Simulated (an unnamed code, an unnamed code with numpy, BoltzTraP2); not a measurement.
## LuInN2 (invented, CuAu-ordered zincblende type): hole mobility, acoustic against temperature, fitted and tested on a withheld row

System: LuInN2 (invented, CuAu-ordered zincblende type), 1 In, 1 Lu and 2 N in the cell, space group P-4m2. Cell as run: a = 3.587, b = 3.587, c = 4.945 Å, angles 90.0, 90.0, 90.0°, 4 atoms. From the study “What limits the mobility in LuInN2 (invented, CuAu-ordered zincblende type)”.

Method: DFT PBEsol, scalar-relativistic, plane waves, PAW (unnamed code). Settings shared by all rows: cutoff 420 eV. The relaxation-time mobilities include in-scattering, computed again from the inputs after a first pass without it. The continuum model cannot tell whether a carrier traps itself on a few atoms, as holes do in many halides and oxides. Two models stand side by side: the polaron model dresses the carrier and counts polar modes alone, while the relaxation-time model keeps the bare mass and adds acoustic and impurity scattering, so their mobilities need not agree. Hellwarth's formula also reads low where kT is well under the phonon energy, by about 3kT/2ħω. These are closed-form models on parabolic, isotropic bands, good for trends.

Models at n = N_ionised = 1e16 cm^-3; no intervalley or optical deformation scattering.

Results; the value marked ? is withheld:

| temperature (K) | hole mobility, acoustic (cm²/Vs) |
| --- | --- |
| 100 | 2830 |
| 150 | 1540 |
| 200 | 1000 |
| 300 | 545 |
| 400 | ? |
| 500 | 253 |
| 700 | 153 |

**Question.** Fit the rows given and predict the hole mobility, acoustic at temperature = 400 K.

**Law.** Phonon-limited mobilities often follow a power of the temperature over a limited range, a straight line of ln μ against ln T. Only rows from 200 K up are used. In symbols, ln μ = c0 + c1 ln T, with hole mobility, acoustic in cm²/Vs.

**Fit.** Least squares on 4 rows: the means are 5.94195 for ln T and 5.9431 for ln μ; the sums about the means are Sxx = 0.916402 and Sxy = -1.37379. So c1 = Sxy/Sxx = -1.4991 and c0 = 5.9431 − c1 × 5.94195 = 14.851.

| temperature (K) | ln T | ln μ | computed | fit | computed − fit |
| --- | --- | --- | --- | --- | --- |
| 200 | 5.2983 | 6.9078 | 1000 | 1000.6 | -0.6 |
| 300 | 5.7038 | 6.3008 | 545 | 544.8 | 0.2 |
| 500 | 6.2146 | 5.5334 | 253 | 253.3 | -0.3 |
| 700 | 6.5511 | 5.0304 | 153 | 153.0 | 0.0 |

The exponent is c1 = -1.5, so μ goes as T^-1.5 over this range. This recovers the T^(−3/2) law that the deformation-potential formula has built in.

**Prediction.** At temperature = 400 K, ln T = 5.9915, the fit gives ln μ = 5.8691, so the law predicts 353.9 cm²/Vs. The computed value is 354 cm²/Vs, within one unit of its last digit of the prediction. The row lies between fitted rows, so this is an interpolation.

Wall times in the study that this comes from, which may hold more runs than are used here (PBEsol, LuInN2, 4 atoms), all on 2 threads of Intel Xeon Platinum 8259CL at 2.50GHz (Skylake/Cascade Lake), shared host:

| program | run | k-mesh | cutoff | dense mesh | runs | wall time |
| --- | --- | --- | --- | --- | --- | --- |
| unnamed code | SCF | 6×6×4 | 420 eV | – | 3 | 3.9 to 7.2 s each |
| unnamed code | cell relaxation | 6×6×4 | 420 eV | – | 1 | 28 s |
| unnamed code | cell relaxation | 8×8×6 | 420 eV | – | 2 | 21 to 24 s each |
| unnamed code | SCF, dense-mesh levels and bands, from a saved state | 8×8×6 | 420 eV | 16×16×12 | 1 | 27 s |
| unnamed code | SCF and states at listed k-points, from a saved state | 8×8×6 | 420 eV | – | 1 | 15 s |
| BoltzTraP2 | BoltzTraP2 interpolation and integration | – | – | 16×16×12 | 1 | 5.6 s |
| unnamed code | relaxation of atoms and states at listed k-points | 6×6×4 | 420 eV | – | 6 | 8.1 to 31 s each |
| unnamed code | DFPT phonons | 8×8×6 | 420 eV | – | 1 | 3.9 min |

[Hosts, paths, dates, database ids (printed as entryN), source tags and the programs' standing remarks are cut or masked in the printed files.]
